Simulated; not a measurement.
# Ta(100) / 1 × (1 Mo(100), 1 Ta(100)) / Ta(100): do interface resistances add?, part 2 of 2

Do coherent reflections add up in Ta(100) / 1 × (1 Mo(100), 1 Ta(100)) / Ta(100)?

unnamed code; plane-wave DFT, PBE, PAW files; ballistic transport by layer matching (Landauer), zero bias; PAW set soft_1.

So far. Step 2 (With 1 film): The lead's potential steps by 5.8 meV from period to period, small in itself. The program estimates the junction's conductance to 4.3 % from the k-mesh, 1.3 % from the leads' distance from neutral and 1.4 % from their steps. Step 3 (With 2 films, bilayers 2): The conductance of the junction is 1.3e15 S/m², 10 % under the 1.4e15 S/m² of the last finished run.

## Step 4: With 4 films, k-mesh 11×11×1, bilayers 4

The stack now holds 4 films; the k-mesh follows the cell, and the energies span -0.27 to 0.27 eV.

System of this step: Ta(100) / 4 × (1 Mo(100), 1 Ta(100)) / Ta(100). The cell holds 18 atoms: 14 Ta and 4 Mo. Cell: a = 3.303 Å, b = 3.303 Å, c = 28.833 Å, α = 90.0°, β = 90.0°, γ = 90.0°. It derives from Ta and Mo. Regions: lead, 11 atoms (11 Ta); films, 7 atoms (4 Mo and 3 Ta). The structure is stacked along c, and the current runs across the ab planes.

input.yaml

```yaml
crystal:
  lattice:
    - [3.30256, 0.0, 0.0]
    - [0.0, 3.30256, 0.0]
    - [0.0, 0.0, 28.832953644]
  atoms:
    - { symbol: Ta, position: [0.0, 0.0, 0.0286352904] }
    - { symbol: Ta, position: [0.5, 0.5, 0.0859058711] }
    - { symbol: Ta, position: [0.0, 0.0, 0.1431764519] }
    - { symbol: Ta, position: [0.5, 0.5, 0.2004470326] }
    - { symbol: Ta, position: [0.0, 0.0, 0.2577176134] }
    - { symbol: Mo, position: [0.5, 0.5, 0.3111293874] }
    - { symbol: Ta, position: [0.0, 0.0, 0.3645411615] }
    - { symbol: Mo, position: [0.5, 0.5, 0.4179529356] }
    - { symbol: Ta, position: [0.0, 0.0, 0.4713647096] }
    - { symbol: Mo, position: [0.5, 0.5, 0.5247764837] }
    - { symbol: Ta, position: [0.0, 0.0, 0.5781882577] }
    - { symbol: Mo, position: [0.5, 0.5, 0.6316000318] }
    - { symbol: Ta, position: [0.0, 0.0, 0.6850118059] }
    - { symbol: Ta, position: [0.5, 0.5, 0.7422823866] }
    - { symbol: Ta, position: [0.0, 0.0, 0.7995529674] }
    - { symbol: Ta, position: [0.5, 0.5, 0.8568235481] }
    - { symbol: Ta, position: [0.0, 0.0, 0.9140941289] }
    - { symbol: Ta, position: [0.5, 0.5, 0.9713647096] }
kpoints:
  mp_grid: { grid: [11, 11, 1] }
hamiltonian:
  xc: pbe
  pseudopotentials: { kind: paw, paw: { folder: soft_1 } }
scf:
  occupations: { method: fermi_dirac, width: 0.1 }
output:
  transmission:
    leads: [[0, 1]]
    kmesh: [22, 22]
    e_range: [-0.27, 0.27]
    de: 0.036
  write_potential: true
  write_density: true
  volumetric_format: npy
```

On the command line:

```
$ dft run input.yaml --threads 4 --pin off --max-ram 8192MiB --backend cpu --events-out ev --progress --plain --runs-dir out
```

Numbers of over 12 decimals in the logs are rounded to 6 here.

What it wrote:

```text
[...]
Crystal: 18 atoms, lattice volume = 314.478 Å³
Basis set: ecut = 420 eV, 6233 PW (Γ)
Bands: 143, of which v1, the nominal top of the filled ones, is band 119 counted from 1 (118 counted from 0)
Symmetry: 16 space group operations
[...]
k-points: 21 of 121
[...]
--- Transmission ---
  basis      : 97 plane waves across, 54 finite elements along
  points     : 78, standing for a mesh of 22 x 22
[...]
filled         : 18.2 meV over the level at which it is neutral
    channels       : 2.493802e0 a spin
[...]
slowest decay  : 0.0824 /Å at (0.3182, 0.3182)
  junction   : crystal 0 to crystal 0, -0.70 to 26.48 Å
    transmission   : 1.627546e0 a spin
[...]
resistance     : 3.0112e-4 Ω µm² beyond half of each lead's own
[key lines of the parts left out:]
SCF converged after 11 iterations
Free energy (F): -158891.009942 eV
Fermi energy:    18.936987 eV
```

It took 68 s on 4 threads of Intel Xeon 6975P-C (Granite Rapids), shared host; peak memory 1.6 GiB; 4.1 min of CPU time.

Numbers from this step:

```
free energy                                                                : -158891.0099 eV
energy at zero smearing                                                    : -158890.6938 eV
Fermi energy                                                               : 18.94 eV
step of the lead's potential                                               : 6.1 meV
ballistic conductance of the lead                                          : 1.80e15 S/m²
estimated errors of the lead's conductance                                 : 0, 3.9, 1.4 % (band edges, k-mesh, distance from neutral)
lead conductance per cell                                                  : 2.540 G₀
conductance of the junction                                                : 1.17e15 S/m²
junction conductance per cell                                              : 1.646 G₀
estimated errors of the junction's conductance                             : 0.2, 0, 5, 1.7, 1.5 % (energy step, band edges, k-mesh, leads' steps, distance from neutral)
area resistance that the stack adds (contact term taken off, spin by spin) : 0.3011 fΩ m²
```

Per spin. Transmission, zone mean against energy, zero at the Fermi level:

| energy (eV) | transmission, zone mean |
| --- | --- |
| -0.270 | 1.90 |
| -0.234 | 1.91 |
| -0.198 | 1.89 |
| -0.162 | 1.87 |
| -0.126 | 1.82 |
| -0.090 | 1.76 |
| -0.054 | 1.71 |
| -0.018 | 1.67 |
| 0.018 | 1.63 |
| 0.054 | 1.57 |
| 0.090 | 1.52 |
| 0.126 | 1.46 |
| 0.162 | 1.41 |
| 0.198 | 1.39 |
| 0.234 | 1.37 |
| 0.270 | 1.35 |

The conductance of the junction is 1.2e15 S/m², 7.4 % under the 1.3e15 S/m² of the last finished run, no more than the error estimates, leads' steps apart, of 4.6 and 5 % together.

## Step 5: With 6 films, k-mesh 11×11×1, bilayers 6

The stack now holds 6 films; the k-mesh follows the cell, and the energies span -0.27 to 0.27 eV.

System of this step: Ta(100) / 6 × (1 Mo(100), 1 Ta(100)) / Ta(100). The cell holds 22 atoms: 16 Ta and 6 Mo. Cell: a = 3.303 Å, b = 3.303 Å, c = 34.993 Å, α = 90.0°, β = 90.0°, γ = 90.0°. It derives from Ta and Mo. Regions: lead, 11 atoms (11 Ta); films, 11 atoms (6 Mo and 5 Ta). The structure is stacked along c, and the current runs across the ab planes.

input.yaml, the sections that differ from step 4:

```yaml
crystal:
  lattice:
    - [3.30256, 0.0, 0.0]
    - [0.0, 3.30256, 0.0]
    - [0.0, 0.0, 34.993030466]
  atoms:
    - { symbol: Ta, position: [0.0, 0.0, 0.0235944126] }
    - { symbol: Ta, position: [0.5, 0.5, 0.0707832379] }
    - { symbol: Ta, position: [0.0, 0.0, 0.1179720632] }
    - { symbol: Ta, position: [0.5, 0.5, 0.1651608884] }
    - { symbol: Ta, position: [0.0, 0.0, 0.2123497137] }
    - { symbol: Mo, position: [0.5, 0.5, 0.256359026] }
    - { symbol: Ta, position: [0.0, 0.0, 0.3003683382] }
    - { symbol: Mo, position: [0.5, 0.5, 0.3443776505] }
    - { symbol: Ta, position: [0.0, 0.0, 0.3883869628] }
    - { symbol: Mo, position: [0.5, 0.5, 0.4323962751] }
    - { symbol: Ta, position: [0.0, 0.0, 0.4764055874] }
    - { symbol: Mo, position: [0.5, 0.5, 0.5204148997] }
    - { symbol: Ta, position: [0.0, 0.0, 0.5644242119] }
    - { symbol: Mo, position: [0.5, 0.5, 0.6084335242] }
    - { symbol: Ta, position: [0.0, 0.0, 0.6524428365] }
    - { symbol: Mo, position: [0.5, 0.5, 0.6964521488] }
    - { symbol: Ta, position: [0.0, 0.0, 0.7404614611] }
    - { symbol: Ta, position: [0.5, 0.5, 0.7876502863] }
    - { symbol: Ta, position: [0.0, 0.0, 0.8348391116] }
    - { symbol: Ta, position: [0.5, 0.5, 0.8820279368] }
    - { symbol: Ta, position: [0.0, 0.0, 0.9292167621] }
    - { symbol: Ta, position: [0.5, 0.5, 0.9764055874] }
# kpoints, hamiltonian, scf, output: as in step 4
```

What it wrote:

```text
[...]
Crystal: 22 atoms, lattice volume = 381.666 Å³
Basis set: ecut = 420 eV, 7533 PW (Γ)
Bands: 176, of which v1, the nominal top of the filled ones, is band 146 counted from 1 (145 counted from 0)
Symmetry: 16 space group operations
[...]
k-points: 21 of 121
[...]
--- Transmission ---
  basis      : 97 plane waves across, 64 finite elements along
  points     : 78, standing for a mesh of 22 x 22
[...]
filled         : 18.3 meV over the level at which it is neutral
    channels       : 2.493802e0 a spin
[...]
slowest decay  : 0.0824 /Å at (0.3182, 0.3182)
  junction   : crystal 0 to crystal 0, -0.70 to 32.64 Å
    transmission   : 1.566674e0 a spin
[...]
resistance     : 3.2827e-4 Ω µm² beyond half of each lead's own
[key lines of the parts left out:]
SCF converged after 11 iterations
Free energy (F): -188670.259132 eV
Fermi energy:    19.039356 eV
```

It took 88 s on 4 threads; peak memory 2.1 GiB.

This step gave:

* free energy: -188670.2591 eV
* energy at zero smearing: -188669.9090 eV
* Fermi energy: 19.04 eV
* step of the lead's potential: 5.3 meV
* conductance of the junction: 1.13e15 S/m²
* junction conductance per cell: 1.595 G₀
* estimated errors of the junction's conductance: 0.3, 0, 4.8, 1.5, 1.4 % (energy step, band edges, k-mesh, leads' steps, distance from neutral)
* area resistance that the stack adds (contact term taken off, spin by spin): 0.3283 fΩ m²

Per spin. The transmission, zone mean by energy, zero at the Fermi level:

| energy (eV) | transmission, zone mean |
| --- | --- |
| -0.270 | 1.79 |
| -0.234 | 1.79 |
| -0.198 | 1.78 |
| -0.162 | 1.77 |
| -0.126 | 1.73 |
| -0.090 | 1.69 |
| -0.054 | 1.65 |
| -0.018 | 1.63 |
| 0.018 | 1.57 |
| 0.054 | 1.52 |
| 0.090 | 1.48 |
| 0.126 | 1.42 |
| 0.162 | 1.36 |
| 0.198 | 1.34 |
| 0.234 | 1.33 |
| 0.270 | 1.31 |

The conductance of the junction is 1.1e15 S/m², 3.1 % under the 1.2e15 S/m² of the last finished run, within the error estimates, leads' steps apart, of 5 and 4.8 %.

## Step 6: With 8 films, k-mesh 11×11×1, bilayers 8

The stack now holds 8 films; the k-mesh follows the cell, and the energies span -0.27 to 0.27 eV.

System of this step: Ta(100) / 8 × (1 Mo(100), 1 Ta(100)) / Ta(100). The cell holds 26 atoms: 18 Ta and 8 Mo. Its edges and angles: a = 3.303 Å, b = 3.303 Å, c = 41.153 Å, α = 90.0°, β = 90.0°, γ = 90.0°. It derives from Ta and Mo. Regions: lead, 11 atoms (11 Ta); films, 15 atoms (8 Mo and 7 Ta). The structure is stacked along c, and the current runs across the ab planes.

input.yaml

```yaml
crystal:
  lattice:
    - [3.30256, 0.0, 0.0]
    - [0.0, 3.30256, 0.0]
    - [0.0, 0.0, 41.1531072881]
  atoms:
    - { symbol: Ta, position: [0.0, 0.0, 0.0200626406] }
    - { symbol: Ta, position: [0.5, 0.5, 0.0601879217] }
    - { symbol: Ta, position: [0.0, 0.0, 0.1003132029] }
    - { symbol: Ta, position: [0.5, 0.5, 0.140438484] }
    - { symbol: Ta, position: [0.0, 0.0, 0.1805637652] }
    - { symbol: Mo, position: [0.5, 0.5, 0.2179854644] }
    - { symbol: Ta, position: [0.0, 0.0, 0.2554071637] }
    - { symbol: Mo, position: [0.5, 0.5, 0.292828863] }
    - { symbol: Ta, position: [0.0, 0.0, 0.3302505623] }
    - { symbol: Mo, position: [0.5, 0.5, 0.3676722616] }
    - { symbol: Ta, position: [0.0, 0.0, 0.4050939609] }
    - { symbol: Mo, position: [0.5, 0.5, 0.4425156601] }
    - { symbol: Ta, position: [0.0, 0.0, 0.4799373594] }
    - { symbol: Mo, position: [0.5, 0.5, 0.5173590587] }
    - { symbol: Ta, position: [0.0, 0.0, 0.554780758] }
    - { symbol: Mo, position: [0.5, 0.5, 0.5922024573] }
    - { symbol: Ta, position: [0.0, 0.0, 0.6296241566] }
    - { symbol: Mo, position: [0.5, 0.5, 0.6670458558] }
    - { symbol: Ta, position: [0.0, 0.0, 0.7044675551] }
    - { symbol: Mo, position: [0.5, 0.5, 0.7418892544] }
    - { symbol: Ta, position: [0.0, 0.0, 0.7793109537] }
    - { symbol: Ta, position: [0.5, 0.5, 0.8194362348] }
    - { symbol: Ta, position: [0.0, 0.0, 0.859561516] }
    - { symbol: Ta, position: [0.5, 0.5, 0.8996867971] }
    - { symbol: Ta, position: [0.0, 0.0, 0.9398120783] }
    - { symbol: Ta, position: [0.5, 0.5, 0.9799373594] }
kpoints:
  mp_grid: { grid: [11, 11, 1] }
hamiltonian:
  xc: pbe
  pseudopotentials: { kind: paw, paw: { folder: soft_1 } }
scf:
  occupations: { method: fermi_dirac, width: 0.1 }
output:
  transmission:
    leads: [[0, 1]]
    kmesh: [22, 22]
    e_range: [-0.27, 0.27]
    de: 0.036
  write_potential: true
  write_density: true
  volumetric_format: npy
```

What it wrote:

```text
[...]
Crystal: 26 atoms, lattice volume = 448.853 Å³
Basis set: ecut = 420 eV, 8889 PW (Γ)
Bands: 208, of which v1, the nominal top of the filled ones, is band 173 counted from 1 (172 counted from 0)
Symmetry: 16 space group operations
[...]
k-points: 21 of 121
[...]
--- Transmission ---
  basis      : 97 plane waves across, 78 finite elements along
  points     : 78, standing for a mesh of 22 x 22
[...]
filled         : 16.2 meV over the level at which it is neutral
    channels       : 2.493802e0 a spin
[...]
slowest decay  : 0.0818 /Å at (0.3182, 0.3182)
  junction   : crystal 0 to crystal 0, -0.70 to 38.80 Å
    transmission   : 1.539338e0 a spin
[...]
resistance     : 3.4754e-4 Ω µm² beyond half of each lead's own
[key lines of the parts left out:]
SCF converged after 11 iterations
Free energy (F): -218449.466724 eV
Fermi energy:    19.109666 eV
```

Elapsed: 2.1 min, on 4 threads; peak memory 2.8 GiB; 7.4 min of CPU time.

This step gave:

| Quantity | Value |
| --- | --- |
| free energy | -218449.4667 eV |
| energy at zero smearing | -218449.0590 eV |
| Fermi energy | 19.11 eV |
| step of the lead's potential | 5.6 meV |
| ballistic conductance of the lead | 1.81e15 S/m² |
| estimated errors of the lead's conductance | 0, 3.9, 1.3 % (band edges, k-mesh, distance from neutral) |
| lead conductance per cell | 2.544 G₀ |
| conductance of the junction | 1.11e15 S/m² |
| junction conductance per cell | 1.563 G₀ |
| estimated errors of the junction's conductance | 0.2, 0, 4.8, 1.8, 1.3 % (energy step, band edges, k-mesh, leads' steps, distance from neutral) |
| area resistance that the stack adds (contact term taken off, spin by spin) | 0.3475 fΩ m² |

Per spin. Table of transmission, zone mean by energy, zero at the Fermi level:

| energy (eV) | transmission, zone mean |
| --- | --- |
| -0.270 | 1.78 |
| -0.234 | 1.78 |
| -0.198 | 1.77 |
| -0.162 | 1.76 |
| -0.126 | 1.71 |
| -0.090 | 1.67 |
| -0.054 | 1.62 |
| -0.018 | 1.59 |
| 0.018 | 1.54 |
| 0.054 | 1.48 |
| 0.090 | 1.46 |
| 0.126 | 1.40 |
| 0.162 | 1.34 |
| 0.198 | 1.30 |
| 0.234 | 1.28 |
| 0.270 | 1.27 |

The conductance of the junction is 1.1e15 S/m², 2.0 % under the 1.1e15 S/m² of the last finished run, within the error estimates, leads' steps apart, of 4.8 and 4.8 %.

## Step 7: The ladder

Times are for 4 threads of Intel Xeon 6975P-C (Granite Rapids), shared host. The runs compared:

| no. | bilayers | area resistance that the stack adds (contact term taken off, spin by spin) (fΩ m²) | conductance of the junction (S/m²) | time | memory (GiB) |
| --- | --- | --- | --- | --- | --- |
| 1 | 1 | 0.1540 | 1.41e15 | 1.7 min | 1.2 |
| 2 | 2 | 0.2387 | 1.26e15 | 60 s | 1.4 |
| 3 | 4 | 0.3011 | 1.17e15 | 68 s | 1.6 |
| 4 | 6 | 0.3283 | 1.13e15 | 88 s | 2.1 |
| 5 | 8 | 0.3475 | 1.11e15 | 2.1 min | 2.8 |

## Step 8: With 2 films

A repeat with a changed input, to see how far the result depends on it.

This step: plane-wave DFT, PBE, PAW files; ballistic transport by layer matching (Landauer), zero bias; changed: output.transmission.kmesh = [16, 16], output.transmission.kmesh = [16, 16]; PAW set soft_1.

System of this step: Ta(100) / 2 × (1 Mo(100), 1 Ta(100)) / Ta(100). The cell holds 14 atoms: 12 Ta and 2 Mo. Its edges and angles: a = 3.303 Å, b = 3.303 Å, c = 22.673 Å, α = 90.0°, β = 90.0°, γ = 90.0°. It derives from Ta and Mo. Regions: lead, 11 atoms (11 Ta); films, 3 atoms (2 Mo and 1 Ta). The structure is stacked along c, and the current runs across the ab planes.

input.yaml

```yaml
crystal:
  lattice:
    - [3.30256, 0.0, 0.0]
    - [0.0, 3.30256, 0.0]
    - [0.0, 0.0, 22.672876822]
  atoms:
    - { symbol: Ta, position: [0.0, 0.0, 0.0364153171] }
    - { symbol: Ta, position: [0.5, 0.5, 0.1092459514] }
    - { symbol: Ta, position: [0.0, 0.0, 0.1820765857] }
    - { symbol: Ta, position: [0.5, 0.5, 0.25490722] }
    - { symbol: Ta, position: [0.0, 0.0, 0.3277378543] }
    - { symbol: Mo, position: [0.5, 0.5, 0.3956612686] }
    - { symbol: Ta, position: [0.0, 0.0, 0.4635846829] }
    - { symbol: Mo, position: [0.5, 0.5, 0.5315080971] }
    - { symbol: Ta, position: [0.0, 0.0, 0.5994315114] }
    - { symbol: Ta, position: [0.5, 0.5, 0.6722621457] }
    - { symbol: Ta, position: [0.0, 0.0, 0.74509278] }
    - { symbol: Ta, position: [0.5, 0.5, 0.8179234143] }
    - { symbol: Ta, position: [0.0, 0.0, 0.8907540486] }
    - { symbol: Ta, position: [0.5, 0.5, 0.9635846829] }
kpoints:
  mp_grid: { grid: [11, 11, 2] }
hamiltonian:
  xc: pbe
  pseudopotentials: { kind: paw, paw: { folder: soft_1 } }
scf:
  occupations: { method: fermi_dirac, width: 0.1 }
output:
  transmission:
    leads: [[0, 1]]
    kmesh: [16, 16]
    e_range: [-0.27, 0.27]
    de: 0.036
  write_potential: true
  write_density: true
  volumetric_format: npy
```

What it wrote:

```text
[...]
Crystal: 14 atoms, lattice volume = 247.291 Å³
Basis set: ecut = 420 eV, 4915 PW (Γ)
Bands: 111, of which v1, the nominal top of the filled ones, is band 92 counted from 1 (91 counted from 0)
Symmetry: 16 space group operations
[...]
k-points: 42 of 242
[...]
SCF iter   1: F=—  HF=-129135.123940 eV  |F-HF|=—  |Δ(HF+E_count)|=         —  Δρ=1.40e-1  dr2=1.25e3  ethr=3.10e-3  ⟨swp⟩=5.7  Hψ=18309  notcnv=0  defer=3
[...]
SCF iter  10: F=-129111.815812 eV  HF=-129111.815812 eV  |F-HF|=7.84e-8  |Δ(HF+E_count)|=   5.40e-8  Δρ=3.02e-6  dr2=8.27e-8  ethr=5.43e-11  ⟨swp⟩=1.1  Hψ=9874  notcnv=0
SCF 1 converged in 10 iterations: F = -129111.815812 eV  dr2 = 8.27e-8
[...]
transmission: 195 of 1935 steps passed
transmission: 387 of 1935 steps passed
[...]
transmission: 1935 of 1935 steps passed
SCF converged after 10 iterations
Free energy (F): -129111.815812 eV
[...]
Internal energy: -129111.303153 eV  (E = F + TS)
E sigma→0 (E₀):  -129111.559483 eV
Entropy (-TS):   -0.512659 eV (-36.618 meV/atom)
Fermi energy:    18.773998 eV
[...]
--- Band table (eV; the first three rows and the last of 42) ---
  k-point 0: bands = [... 88 lower, 19.4376, 19.4804, 19.4804, 19.5311, 19.5311, 19.5919, 19.5982, 19.5982, ... 15 higher]
  k-point 1: bands = [... 88 lower, 19.4293, 19.4450, 19.4450, 19.4807, 19.4850, 19.4850, 19.6251, 19.7881, ... 15 higher]
  k-point 2: bands = [... 88 lower, 19.2746, 19.3019, 19.3570, 19.4376, 19.6702, 19.6841, 19.7683, 19.9030, ... 15 higher]
  k-point 41: bands = [... 88 lower, 18.0944, 18.1330, 18.9944, 19.0232, 19.0806, 19.0952, 19.8435, 19.9163, ... 15 higher]
--- Transmission ---
  basis      : 97 plane waves across, 43 finite elements along
  points     : 45, standing for a mesh of 16 x 16
[...]
filled         : 11.0 meV over the level at which it is neutral
    channels       : 2.621094e0 a spin
[...]
slowest decay  : 0.0433 /Å at (0.3125, 0.3125)
  junction   : crystal 0 to crystal 0, -0.70 to 20.32 Å
    transmission   : 1.789872e0 a spin
[...]
resistance     : 2.4368e-4 Ω µm² beyond half of each lead's own
```

It took 44 s on 4 threads; peak memory 1.4 GiB; 2.7 min of CPU time.

Residual by cycle:

cycle, log10 residual and a bar from the least value:
```
        1        3.1 ##############################
        2        2.2 ###########################
        3        1.0 ########################
        4        0.5 ######################
        5       -0.1 #####################
        6       -1.9 ###############
        7       -4.0 #########
        8       -5.8 ####
        9       -6.1 ###
       10       -7.1
```

The run finished with changed settings (output.transmission.kmesh = [16, 16] and output.transmission.kmesh = [16, 16]); it serves as a test.

Side by side:

| quantity | this run | sound run | difference |
| --- | --- | --- | --- |
| ballistic conductance of the lead (S/m²) | 1.836e15 | 1.808e15 | 2.8e13 |
| lead conductance per cell (G₀) | 2.5844 | 2.5454 | 0.0390 |
| conductance of the junction (S/m²) | 1.268e15 | 1.263e15 | 5.4e12 |
| junction conductance per cell (G₀) | 1.7855 | 1.7779 | 0.00760 |
| area resistance that the stack adds (contact term taken off, spin by spin) (fΩ m²) | 0.24368 | 0.23869 | 0.00499 |

## Step 9: Outcome

| Quantity | Value |
| --- | --- |
| area resistance, 1 film | 0.154 fΩ m² |
| area resistance, 2 films | 0.239 fΩ m² |
| area resistance, 4 films | 0.301 fΩ m² |
| area resistance, 6 films | 0.328 fΩ m² |
| area resistance, 8 films | 0.348 fΩ m² |

The stack adds 0.15 fΩ m² with 1 film and 0.35 fΩ m² with 8. From 2 to 8 films it grows by 46 %, though no single step exceeds the two runs' error estimates together. The last film adds 0.0096 fΩ m², against 0.15 per film at the start: coherent reflections don't add like series resistors. Atoms sit on ideal sites and aren't relaxed. Spin-orbit coupling is left out, which matters for Ta. Mo(100) is stretched by 4.9 % in plane to fit Ta(100), at its own atomic volume.

[Logs are printed without paths, hosts, clocks, repeated set-up lines and the standing remarks that a program may print on its own settings, such as how far it seeks lower states.]

[Hosts, paths, dates, database ids (printed as entryN), source tags and the programs' standing remarks are cut or masked in the printed files.]
